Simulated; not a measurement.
# ZrGeTe3 (built on the sites of a database entry of ZrPbO3): a soft mode frozen in, part 2 of 2

Aim: this structure of ZrGeTe3 (built on the sites of a database entry of ZrPbO3) is to be tested for unstable modes, and one is followed downhill.

DFT PBEsol, scalar-relativistic, plane waves, PAW.

So far, highest frequency on the path or at a solved wavevector (cm⁻¹): step 2 (the dispersion) 222. Also lowest frequency on the path (cm⁻¹): step 2 -122.

The structure was built from a prototype and need not be the compound's stable phase.

## 4. The mode frozen in, largest atomic shift 0.6 Å

The atoms are moved along the unstable eigenvector, the largest shift by 0.6 Å, with the cell fixed.

File input.yaml:

```yaml
crystal:
  lattice:
    - [-5.4945053089, 0.0, 0.0]
    - [0.0, -5.4945053089, -5.4945053089]
    - [0.0, -5.4945053089, 5.4945053089]
  atoms:
    - { symbol: Zr, position: [1.0, 0.9902316725, 0.0] }
    - { symbol: Zr, position: [1.0, 0.5097683275, 0.5] }
    - { symbol: Ge, position: [0.5, 0.0772160631, 0.5] }
    - { symbol: Ge, position: [0.5, 0.4227839369, 0.0] }
    - { symbol: Te, position: [0.5, 0.4679158705, 0.5] }
    - { symbol: Te, position: [0.5, 0.0320841295, 0.0] }
    - { symbol: Te, position: [0.0, 0.25, 0.75] }
    - { symbol: Te, position: [0.0, 0.75, 0.25] }
    - { symbol: Te, position: [1.0, 0.75, 0.75] }
    - { symbol: Te, position: [1.0, 0.25, 0.25] }
kpoints:
  mp_grid: { grid: [6, 4, 4] }
hamiltonian:
  xc: pbesol
scf:
  occupations: { method: methfessel_paxton, width: 0.15 }
output:
  forces: true
  stress: true
  eigenvalues: true
```

Launch:

```sh
dft run input.yaml --threads 8 --pin off --max-ram 14336MiB --backend cpu --events-out ev --progress --plain --runs-dir out
```

Numbers of over 12 decimals in the logs are rounded to 6 here.

The log of the run:

```text
[...]
Crystal: 10 atoms, lattice volume = 331.754 Å³
Basis set: ecut = 420 eV, 6455 PW (Γ), exchange–correlation on 80×108×108 points (8 copies of the dense FFT grid, shifted against one another)
Bands: 89, of which v1, the nominal top of the filled ones, is band 74 counted from 1 (73 counted from 0)
Symmetry: 8 space group operations
[...]
k-points: 36 of 96
[...]
k-point 0: bands = [... 70 lower, 7.1263, 7.2340, 7.2933, 7.4759, 7.7537, 7.7675, 8.1143, 8.2621, ... 11 higher]
  k-point 1: bands = [... 70 lower, 6.8060, 6.9594, 7.0676, 7.6821, 7.8585, 8.0898, 8.4051, 8.4572, ... 11 higher]
  k-point 2: bands = [... 70 lower, 6.4281, 6.4281, 7.1780, 7.1780, 8.2636, 8.2636, 8.3095, 8.3095, ... 11 higher]
  k-point 35: bands = [... 70 lower, 5.6762, 5.6762, 7.4723, 7.4723, 8.5638, 8.5638, 9.0342, 9.0342, ... 11 higher]
[key lines of the parts left out:]
SCF converged after 7 iterations
Free energy (F): -58173.216017 eV
Fermi energy:    7.832561 eV
P = ⅓ Tr σ = 0.6113 GPa (6.113 kbar)
```

Wall time 8.4 s (8 threads of Arm Neoverse V2, shared host); peak memory 1.9 GiB.

Numbers from this step:

- pressure: 0.6113 GPa
- energy from the undistorted cell: -152.9 meV/atom

The energy, extrapolated to zero smearing, is -152.86 meV/atom against the undistorted cell.

The run ends at a pressure of 0.61 GPa, with forces up to 1.5 eV/Å.

## 5. Energy along the mode, all amplitudes (two of the runs are shown above)

An imaginary frequency means negative curvature, so the energy should fall and then rise again as anharmonic terms take over.

This step gave:

```yaml
depth_at_the_lowest_point_sampled: 152.9 meV/atom
largest_atomic_shift_at_that_point: 0.6 Å
```

Table of energy from the parent by largest atomic shift:

| largest atomic shift (Å) | energy from the parent (meV/atom) |
| --- | --- |
| 0.000 | 0 |
| 0.040 | -0.814 |
| 0.080 | -3.26 |
| 0.140 | -10.0 |
| 0.220 | -24.5 |
| 0.320 | -50.3 |
| 0.450 | -93.7 |
| 0.600 | -153 |

Displacement at unit largest shift by atom:

| atom | x (Å) | y (Å) | z (Å) | size |
| --- | --- | --- | --- | --- |
| Zr1 | 0.000 | 0.089 | 0.089 | 0.126 |
| Zr2 | 0.000 | -0.089 | -0.089 | 0.126 |
| Ge3 | 0.000 | -0.707 | -0.707 | 1.000 |
| Ge4 | 0.000 | 0.707 | 0.707 | 1.000 |
| Te5 | 0.000 | 0.294 | 0.294 | 0.416 |
| Te6 | 0.000 | -0.294 | -0.294 | 0.416 |
| Te7 | 0.000 | 0.000 | 0.000 | 0.000 |
| Te8 | 0.000 | 0.000 | 0.000 | 0.000 |
| Te9 | 0.000 | 0.000 | 0.000 | 0.000 |
| Te10 | 0.000 | 0.000 | 0.000 | 0.000 |

The lowest of the steps tried is the last one, at 0.6 Å, 153 meV/atom below the parent; the bottom of the well need not coincide with a step.

## 6. Relaxation from the frozen mode

Starting from the lowest point found, all atoms and the cell are let go, so that strain and other modes of the same symmetry can join in.

input.yaml: that of step 4 with these lines changed.

```diff
@@ -26 +26,6 @@
   eigenvalues: true
+relax:
+  adjacent_minimum: "off"
+  f_tol: 0.002
+  max_steps: 120
+  cell: { stress_tol: 0.03 }
```

The log of the run:

```text
[...]
Crystal: 10 atoms, lattice volume = 331.754 Å³
Basis set: ecut = 420 eV, 6455 PW (Γ), exchange–correlation on 80×108×108 points (8 copies of the dense FFT grid, shifted against one another)
Bands: 89, of which v1, the nominal top of the filled ones, is band 74 counted from 1 (73 counted from 0)
Symmetry: 8 space group operations
[...]
k-points: 36 of 96
[...]
SCF iter   1: F=—  HF=-58173.221340 eV  |F-HF|=—  |Δ(HF+E_count)|=         —  Δρ=2.78e-3  dr2=2.13e-2  ethr=1.77e-3  ⟨swp⟩=6.6  Hψ=12783  notcnv=0
[...]
SCF iter   7: F=-58173.216017 eV  HF=-58173.216017 eV  |F-HF|=2.97e-8  |Δ(HF+E_count)|=   6.75e-9  S|Δr|=    0.00e0  Δρ=3.21e-6  dr2=6.19e-8  ethr=6.76e-11  ⟨swp⟩=8.5  Hψ=17808  notcnv=0
SCF 1 converged in 7 iterations: F = -58173.216017 eV  dr2 = 6.19e-8
[...]
relax step   1: F+E_penalty+E_count = -58173.21601743 eV  Δ(F+E_penalty+E_count) = +0.000e0 eV  max|allowed force component| = 1.094e0 eV/Å  Δτ_max = 0.0000 Å  P = +0.611 GPa  Ω = 331.754 Å³  (7 SCF iters, dr2 threshold 1.00e-7 eV, accepted)
Crystal: 10 atoms, lattice volume = 340.828 Å³
Basis set: ecut = 420 eV, 6647 PW (Γ), exchange–correlation on 80×108×108 points (8 copies of the dense FFT grid, shifted against one another)
[...]
SCF iter   7: F=-58173.930743 eV  HF=-58173.930743 eV  |F-HF|=7.54e-8  |Δ(HF+E_count)|=   2.82e-9  S|Δr|=    0.00e0  Δρ=6.47e-6  dr2=1.86e-7  ethr=6.76e-10  ⟨swp⟩=10.3  Hψ=14213  notcnv=0
SCF 2 converged in 7 iterations: F = -58173.930743 eV  dr2 = 1.86e-7
relax step   2: F+E_penalty+E_count = -58173.93074339 eV  Δ(F+E_penalty+E_count) = -7.147e-1 eV  max|allowed force component| = 8.699e-1 eV/Å  Δτ_max = 0.1946 Å  P = -0.064 GPa  Ω = 340.828 Å³  energy of the carried Pulay correction = -1.295e-3 eV  (7 SCF iters, dr2 threshold 1.00e-6 eV, accepted)
Crystal: 10 atoms, lattice volume = 341.338 Å³
Basis set: ecut = 420 eV, 6665 PW (Γ), exchange–correlation on 80×108×108 points (8 copies of the dense FFT grid, shifted against one another)
[...]
SCF iter   7: F=-58174.257194 eV  HF=-58174.257194 eV  |F-HF|=4.89e-8  |Δ(HF+E_count)|=   2.70e-7  S|Δr|=    0.00e0  Δρ=4.37e-6  dr2=9.36e-8  ethr=6.76e-10  ⟨swp⟩=7.8  Hψ=13364  notcnv=0
SCF 3 converged in 7 iterations: F = -58174.257194 eV  dr2 = 9.36e-8
relax step   3: F+E_penalty+E_count = -58174.25719390 eV  Δ(F+E_penalty+E_count) = -3.265e-1 eV  max|allowed force component| = 4.566e-1 eV/Å  Δτ_max = 0.1948 Å  P = +1.165 GPa  Ω = 341.338 Å³  energy of the carried Pulay correction = -1.367e-3 eV  (7 SCF iters, dr2 threshold 1.00e-6 eV, accepted)
[... from here on, the SCF cycles and remarks between the steps are left out ...]
relax step   4: F+E_penalty+E_count = -58174.59966012 eV  Δ(F+E_penalty+E_count) = -3.425e-1 eV  max|allowed force component| = 2.221e-1 eV/Å  Δτ_max = 0.1954 Å  P = +0.096 GPa  Ω = 349.821 Å³  energy of the carried Pulay correction = -2.545e-3 eV  (6 SCF iters, dr2 threshold 1.00e-6 eV, accepted)
relax step   5: F+E_penalty+E_count = -58174.80902993 eV  Δ(F+E_penalty+E_count) = -2.094e-1 eV  max|allowed force component| = 2.037e-1 eV/Å  Δτ_max = 0.1906 Å  P = +0.246 GPa  Ω = 351.136 Å³  energy of the carried Pulay correction = -2.725e-3 eV  (6 SCF iters, dr2 threshold 1.00e-6 eV, accepted)
relax step   6: F+E_penalty+E_count = -58174.95578042 eV  Δ(F+E_penalty+E_count) = -1.468e-1 eV  max|allowed force component| = 1.273e-1 eV/Å  Δτ_max = 0.1950 Å  P = -0.132 GPa  Ω = 353.337 Å³  energy of the carried Pulay correction = -3.024e-3 eV  (6 SCF iters, dr2 threshold 1.00e-6 eV, accepted)
relax step   7: F+E_penalty+E_count = -58175.00937626 eV  Δ(F+E_penalty+E_count) = -5.360e-2 eV  max|allowed force component| = 4.778e-2 eV/Å  Δτ_max = 0.1932 Å  P = -0.194 GPa  Ω = 353.489 Å³  energy of the carried Pulay correction = -3.045e-3 eV  (6 SCF iters, dr2 threshold 1.00e-6 eV, accepted)
relax step   8: F+E_penalty+E_count = -58175.02889315 eV  Δ(F+E_penalty+E_count) = -1.952e-2 eV  max|allowed force component| = 6.843e-2 eV/Å  Δτ_max = 0.0639 Å  P = +0.004 GPa  Ω = 349.030 Å³  energy of the carried Pulay correction = -2.436e-3 eV  (6 SCF iters, dr2 threshold 7.68e-7 eV, accepted)
relax step   9: F+E_penalty+E_count = -58175.05580228 eV  Δ(F+E_penalty+E_count) = -2.691e-2 eV  max|allowed force component| = 2.168e-1 eV/Å  Δτ_max = 0.0859 Å  P = +0.234 GPa  Ω = 343.210 Å³  energy of the carried Pulay correction = -1.629e-3 eV  (7 SCF iters, dr2 threshold 2.93e-7 eV, accepted)
relax step  10: F+E_penalty+E_count = -58175.08706857 eV  Δ(F+E_penalty+E_count) = -3.127e-2 eV  max|allowed force component| = 6.179e-2 eV/Å  Δτ_max = 0.0842 Å  P = +0.232 GPa  Ω = 345.311 Å³  energy of the carried Pulay correction = -1.922e-3 eV  (6 SCF iters, dr2 threshold 1.00e-6 eV, accepted)
relax step  11: F+E_penalty+E_count = -58175.04498765 eV  Δ(F+E_penalty+E_count) = +4.208e-2 eV  max|allowed force component| = 8.775e-2 eV/Å  Δτ_max = 0.0884 Å  P = -1.096 GPa  Ω = 354.689 Å³  energy of the carried Pulay correction = -3.208e-3 eV  (6 SCF iters, dr2 threshold 7.25e-7 eV, rejected (line search))
relax step  12: F+E_penalty+E_count = -58175.10116213 eV  Δ(F+E_penalty+E_count) = -1.409e-2 eV  max|allowed force component| = 5.247e-2 eV/Å  Δτ_max = 0.0578 Å  P = +0.095 GPa  Ω = 346.748 Å³  energy of the carried Pulay correction = -2.121e-3 eV  (10 SCF iters, accepted)
relax step  13: F+E_penalty+E_count = -58175.10175836 eV  Δ(F+E_penalty+E_count) = -5.962e-4 eV  max|allowed force component| = 7.433e-3 eV/Å  Δτ_max = 0.0206 Å  P = +0.010 GPa  Ω = 347.173 Å³  energy of the carried Pulay correction = -2.180e-3 eV  (5 SCF iters, dr2 threshold 1.72e-7 eV, accepted)
relax step  14: F+E_penalty+E_count = -58175.10168236 eV  Δ(F+E_penalty+E_count) = +7.600e-5 eV  max|allowed force component| = 9.602e-3 eV/Å  Δτ_max = 0.0064 Å  P = -0.060 GPa  Ω = 347.588 Å³  energy of the carried Pulay correction = -2.237e-3 eV  (6 SCF iters, dr2 threshold 5.13e-9 eV, rejected (line search))
relax step  15: F+E_penalty+E_count = -58175.10188112 eV  Δ(F+E_penalty+E_count) = -1.228e-4 eV  max|allowed force component| = 3.321e-3 eV/Å  Δτ_max = 0.0035 Å  P = +0.003 GPa  Ω = 347.189 Å³  energy of the carried Pulay correction = -2.183e-3 eV  (8 SCF iters, accepted)
relax step  16: F+E_penalty+E_count = -58175.10193686 eV  Δ(F+E_penalty+E_count) = -5.574e-5 eV  max|allowed force component| = 1.320e-3 eV/Å  Δτ_max = 0.0056 Å  P = -0.000 GPa  Ω = 347.184 Å³  energy of the carried Pulay correction = -2.182e-3 eV  (6 SCF iters, dr2 threshold 6.89e-10 eV, accepted)
relax step  17: F+E_penalty+E_count = -58175.12522804 eV  Δ(F+E_penalty+E_count) = -2.329e-2 eV  max|allowed force component| = 4.459e-3 eV/Å  Δτ_max = 0.0000 Å  P = +0.125 GPa  Ω = 347.184 Å³  stress off target by 3.39e-1 GPa  SCF on the basis re-selected at this cell (its energy is not comparable with the rows above)  (9 SCF iters)
relax step  18: F+E_penalty+E_count = -58175.12855233 eV  Δ(F+E_penalty+E_count) = -3.324e-3 eV  max|allowed force component| = 8.882e-3 eV/Å  Δτ_max = 0.0164 Å  P = +0.024 GPa  Ω = 347.929 Å³  energy of the carried Pulay correction = -1.074e-4 eV  (5 SCF iters, dr2 threshold 2.87e-7 eV, accepted)
relax step  19: F+E_penalty+E_count = -58175.12875263 eV  Δ(F+E_penalty+E_count) = -2.003e-4 eV  max|allowed force component| = 8.667e-4 eV/Å  Δτ_max = 0.0025 Å  P = +0.003 GPa  Ω = 347.930 Å³  energy of the carried Pulay correction = -1.088e-4 eV  (5 SCF iters, dr2 threshold 2.33e-8 eV, accepted)
Basis set: ecut = 420 eV, 6787 PW (Γ), exchange–correlation on 80×128×96 points (8 copies of the dense FFT grid, shifted against one another)
[...]
SCF iter   7: F=-58175.128866 eV  HF=-58175.128866 eV  |F-HF|=1.46e-11  |Δ(HF+E_count)|=  1.46e-10  S|Δr|=    0.00e0  Δρ=2.83e-8  dr2=5.26e-12  ethr=1.00e-12  ⟨swp⟩=6.3  Hψ=12035  notcnv=0
SCF 20 converged in 7 iterations: F = -58175.128866 eV  dr2 = 5.26e-12
relax step  20: F+E_penalty+E_count = -58175.12886557 eV  Δ(F+E_penalty+E_count) = -1.129e-4 eV  max|allowed force component| = 8.636e-4 eV/Å  Δτ_max = 0.0000 Å  P = +0.003 GPa  Ω = 347.930 Å³  stress off target by 9.98e-3 GPa  SCF on the basis re-selected at this cell (its energy is not comparable with the rows above)  (7 SCF iters)
[...]
SCF converged after 7 iterations
[...]
Free energy (F): -58175.128866 eV
[...]
Internal energy: -58175.136675 eV  (E = F + TS)
E sigma→0 (E₀):  -58175.130818 eV
Entropy (-TS):   0.007809 eV (0.781 meV/atom)
Fermi energy:    7.209221 eV
Step filling:    the computed levels leave a gap of 0.0360 eV = 0.2 smearing widths at the electron count; against every level under it full and every level over it empty, smearing changes F+E_penalty+E_count by +2.846 meV and its σ→0 estimate by +0.894 meV
[...]
--- Forces (eV/Å), atoms counted from 1 ---
  atom   1  Zr     0.00000000     0.00054695     0.00054695
  atom   2  Zr    -0.00000000    -0.00054695    -0.00054695
  atom   3  Ge    -0.00000000     0.00066984     0.00066984
  atom   4  Ge     0.00000000    -0.00066984    -0.00066984
  atom   5  Te    -0.00000000    -0.00086363    -0.00086363
  atom   6  Te     0.00000000     0.00086363     0.00086363
  atom   7  Te    -0.00000000     0.00000000     0.00000000
  atom   8  Te    -0.00000000    -0.00000000     0.00000000
  atom   9  Te     0.00000000     0.00000000     0.00000000
  atom  10  Te    -0.00000000     0.00000000    -0.00000000
  max |Σ_I F_I| component: 1.08e-19 eV/Å
--- Stress (GPa, compression-positive) ---
       -0.000126       0.000000      -0.000000
        0.000000       0.004638       0.005339
       -0.000000       0.005339       0.004638
  P = ⅓ Tr σ = 0.0030 GPa (0.030 kbar)
--- Band table (eV; the first three rows and the last of 36) ---
  k-point 0: bands = [... 70 lower, 6.2199, 6.4282, 6.5368, 6.8302, 7.0537, 7.2785, 7.8561, 8.1180, ... 11 higher]
  k-point 1: bands = [... 70 lower, 6.0905, 6.2094, 6.3891, 7.0639, 7.0974, 7.2600, 7.5110, 8.0840, ... 11 higher]
  k-point 2: bands = [... 70 lower, 5.8393, 5.8393, 6.1701, 6.1701, 7.8225, 7.8225, 8.0075, 8.0075, ... 11 higher]
  k-point 35: bands = [... 70 lower, 5.3916, 5.3916, 6.8574, 6.8574, 8.2446, 8.2446, 8.5391, 8.5391, ... 11 higher]
--- Relaxed structure (18 steps of the walk, 16 accepted, 2 SCFs on fresh bases) ---
  F+E_penalty+E_count = -58175.12886557 eV   max|allowed force component| = 8.636e-4 eV/Å   (the final SCF, on the basis selected at the relaxed cell)
  cell:  # Å, volume = 347.9304 Å³
    - [-5.596986, 0, 0]
    - [0, -6.399381, -6.399381]
    - [0, -4.857023, 4.857023]
  atoms:
    - { symbol: Zr, position: [1.0, 0.985185, 0.0] }
    - { symbol: Zr, position: [1.0, 0.514815, 0.500000] }
    - { symbol: Ge, position: [0.5, 0.231727, 0.500000] }
    - { symbol: Ge, position: [0.5, 0.268273, 0.0] }
    - { symbol: Te, position: [0.5, 0.522373, 0.500000] }
    - { symbol: Te, position: [0.5, -0.022373, 0.0] }
    - { symbol: Te, position: [0, 0.250000, 0.750000] }
    - { symbol: Te, position: [0, 0.75, 0.25] }
    - { symbol: Te, position: [1.0, 0.75, 0.750000] }
    - { symbol: Te, position: [1.0, 0.25, 0.250000] }
```

The job ended after 3.2 min (8 threads; peak memory 2.1 GiB).

The steps of the relaxation:

| step | energy less that of the first step (eV) | largest force component (eV/Å) | pressure (GPa) | volume (Å³) |
| --- | --- | --- | --- | --- |
| 1 | 0.0000 | 1.0939 | 0.61 | 331.75 |
| 2 | -0.7147 | 0.8699 | -0.06 | 340.83 |
| 3 | -1.0412 | 0.4566 | 1.17 | 341.34 |
| 4 | -1.3836 | 0.2221 | 0.10 | 349.82 |
| 5 | -1.5930 | 0.2037 | 0.25 | 351.14 |
| 6 | -1.7398 | 0.1273 | -0.13 | 353.34 |
| 7 | -1.7934 | 0.0478 | -0.19 | 353.49 |
| 8 | -1.8129 | 0.0684 | 0.00 | 349.03 |
| 9 | -1.8398 | 0.2168 | 0.23 | 343.21 |
| 10 | -1.8711 | 0.0618 | 0.23 | 345.31 |
| 11 | -1.8290 | 0.0878 | -1.10 | 354.69 |
| 12 | -1.8851 | 0.0525 | 0.09 | 346.75 |
| 13 | -1.8857 | 0.0074 | 0.01 | 347.17 |
| 14 | -1.8857 | 0.0096 | -0.06 | 347.59 |
| 15 | -1.8859 | 0.0033 | 0.00 | 347.19 |
| 16 | -1.8859 | 0.0013 | 0.00 | 347.18 |
| 17* | -1.9092 | 0.0045 | 0.12 | 347.18 |
| 18 | -1.9125 | 0.0089 | 0.02 | 347.93 |
| 19 | -1.9127 | 0.0009 | 0.00 | 347.93 |
| 20* | -1.9128 | 0.0009 | 0.00 | 347.93 |

Relaxation steps marked * repeat the geometry before them on a plane-wave basis chosen anew for their cell, so energy and pressure can jump there. Relaxation steps 11, 14 were tried and not accepted.

Forces are held to the 8 operations that the run works with; a distortion that breaks them can't arise in this run.

| cell as run | before | after | change |
| --- | --- | --- | --- |
| a (Å) | 5.495 | 5.597 | +1.9 % |
| b (Å) | 7.770 | 9.050 | +16.5 % |
| c (Å) | 7.770 | 6.869 | -11.6 % |
| volume (Å³/atom) | 33.18 | 34.79 | +4.9 % |

The atoms that moved most (Å, as changes of fractional coordinates times the final cell):

| atom | dx | dy | dz | length |
| --- | --- | --- | --- | --- |
| Ge4 | 0.000 | 0.989 | 0.989 | 1.398 |
| Ge3 | 0.000 | -0.989 | -0.989 | 1.398 |
| Te5 | 0.000 | -0.348 | -0.348 | 0.493 |
| Te6 | 0.000 | 0.348 | 0.348 | 0.493 |
| Zr2 | 0.000 | -0.032 | -0.032 | 0.046 |
| Zr1 | 0.000 | 0.032 | 0.032 | 0.046 |

Final coordinates:

```xyz
10
Lattice="-5.5970 0.0000 0.0000 0.0000 -6.3994 -6.3994 0.0000 -4.8570 4.8570" Properties=species:S:1:pos:R:3 pbc="T T T"
Zr   -5.5970   -6.3046   -6.3046
Zr   -5.5970   -5.7230   -0.8660
Ge   -2.7985   -3.9114    0.9456
Ge   -2.7985   -1.7168   -1.7168
Te   -2.7985   -5.7714   -0.9144
Te   -2.7985    0.1432    0.1432
Te    0.0000   -5.2426    2.0429
Te    0.0000   -6.0138   -3.5853
Te   -5.5970   -8.4423   -1.1568
Te   -5.5970   -2.8141   -0.3856
```

This step gave:

```
pressure        : 0.003050 GPa
volume per atom : 34.79 Å³
```

The distorted start has space group Pmma; the relaxation ends in Pmma.

## 7. Results

| Property | Result |
| --- | --- |
| unstable mode of the parent | q = (0, -0.5, -0.5), 122i cm⁻¹ |
| depth at the lowest point sampled | 153 meV/atom |
| largest atomic shift at that point | 0.6 Å |
| space group reached (within 0.01 Å) | Pmma |
| energy gained over the parent (first relaxation, on the mesh of the frozen mode) | 344 meV/atom |
| volume per atom, phase reached | 34.8 Å³ |

**Reading.** Along this mode the structure falls into Pmma, 344 meV/atom below the parent. At the parent's cell the well is 152.9 meV/atom deep on the steps tried, with its lowest point at a shift of 0.6 Å. That is the last step tried, so the steps alone don't bracket the bottom of the well. Relaxing atoms and cell changes the gain by +191.56 meV/atom against the lowest step (energies at zero smearing). The modes of the phase reached were not computed on this path. Of the 6 patterns followed to their end from this parent, this one ends 124 meV/atom above the lowest, R3m. Each path keeps the symmetry of its pattern, so a lower phase may lie along a pattern not tried. With no gap, or one that is small against the smearing, the frequencies hang on the k mesh and the smearing, most of all near Kohn anomalies. Spin-orbit coupling is left out, which can matter for the heavy elements here. A phonon run warned that its eigensolver left some bands unconverged in a pass. The starting cell was built on a prototype and not taken from a measurement, so the phase need not exist.

[Logs are printed without paths, hosts, clocks, repeated set-up lines and the standing remarks that a program may print on its own settings, such as how far it seeks lower states.]

[Hosts, paths, dates, database ids (printed as entryN), source tags and the programs' standing remarks are cut or masked in the printed files.]
